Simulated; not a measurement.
# SnS2 monolayer (2H): optical mode 6 A1' to A1 against strain, fitted and tested on a withheld row

System: SnS2 monolayer (2H), 1 Sn and 2 S in the cell. From the study “SnS2 monolayer (2H) under uniaxial strain along a, the zigzag direction, with the width clamped”.

Method: DFT PBE, scalar-relativistic, plane waves, PAW; PAW set soft_1. Settings shared by all rows: cutoff 420 eV. The width is clamped, so the contraction across the strain that a free sheet shows is left out. These are harmonic frequencies at zero temperature: anharmonic shifts, linewidths and thermal expansion are left out. Spin-orbit coupling is left out, which can matter for the heavy elements here. The starting cell was built on a prototype and not taken from a measurement. Only the zone centre was solved, so an instability at another wavevector cannot show here. In a sheet the LO-TO splitting vanishes at the zone centre, so no such term is missing here.

Optical modes are counted from below at rest and tracked from member to member by their patterns, and modes that stay within 0.3 cm⁻¹ of each other stand once; imaginary frequencies occur in the series; the cell is clamped and the atoms are relaxed.

Results; the value marked ? is withheld:

| strain (%) | optical mode 6 A1' to A1 (cm⁻¹) |
| --- | --- |
| -3 | 353.69 |
| -2 | 352.49 |
| -1 | 351.29 |
| 0 | 350.07 |
| 1 | 348.87 |
| 2 | 347.67 |
| 3 | 346.47 |
| 4 | ? |
| 5 | 344.10 |

What optical mode 6 A1' to A1 should the row at strain = 4 % hold? Fit a suitable law to the other rows.

**Law.** A mode that keeps its pattern shifts smoothly with strain, linearly at first; a cubic holds the slope and its change. In symbols, ω = c0 + c1 x + c2 x² + c3 x³, x in %, with optical mode 6 A1' to A1 in cm⁻¹.

**Fit.** Least squares on 8 rows gives c0 = 350.077, c1 = -1.2071, c2 = 3.8050e-4 and c3 = 3.9607e-4.

| strain (%) | computed | fit | computed − fit |
| --- | --- | --- | --- |
| -3 | 353.69 | 353.691 | -0.001 |
| -2 | 352.49 | 352.490 | 0.000 |
| -1 | 351.29 | 351.284 | 0.006 |
| 0 | 350.07 | 350.077 | -0.007 |
| 1 | 348.87 | 348.871 | -0.001 |
| 2 | 347.67 | 347.667 | 0.003 |
| 3 | 346.47 | 346.470 | 0.000 |
| 5 | 344.10 | 344.101 | -0.001 |

At zero strain the mode shifts by -1.21 cm⁻¹, or -0.345 %, for each percent of strain.

**Prediction.** At strain = 4 % the law predicts 345.280 cm⁻¹. The computed value is 345.27 cm⁻¹, 0.010 below the prediction (under 0.1 % of it). The row lies between fitted rows, so this is an interpolation. The miss is 3 times the rms residual of the fit, 0.003.

Wall times in the study that this comes from, which may hold more runs than are used here (PBE, SnS2, 3 atoms, cutoff 420 eV), all on 4 threads of Arm Neoverse V1, shared host:

| run | k-mesh | runs | wall time |
| --- | --- | --- | --- |
| cell relaxation | 6×6×1 | 1 | 11 s |
| cell relaxation | 9×9×1 | 2 | 12 to 15 s each |
| DFPT phonons | 9×9×1 | 9 | 29 to 37 s each |
| relaxation of atoms | 9×9×1 | 8 | 17 to 21 s each |

[Hosts, paths, dates, database ids (printed as entryN), source tags and the programs' standing remarks are cut or masked in the printed files.]
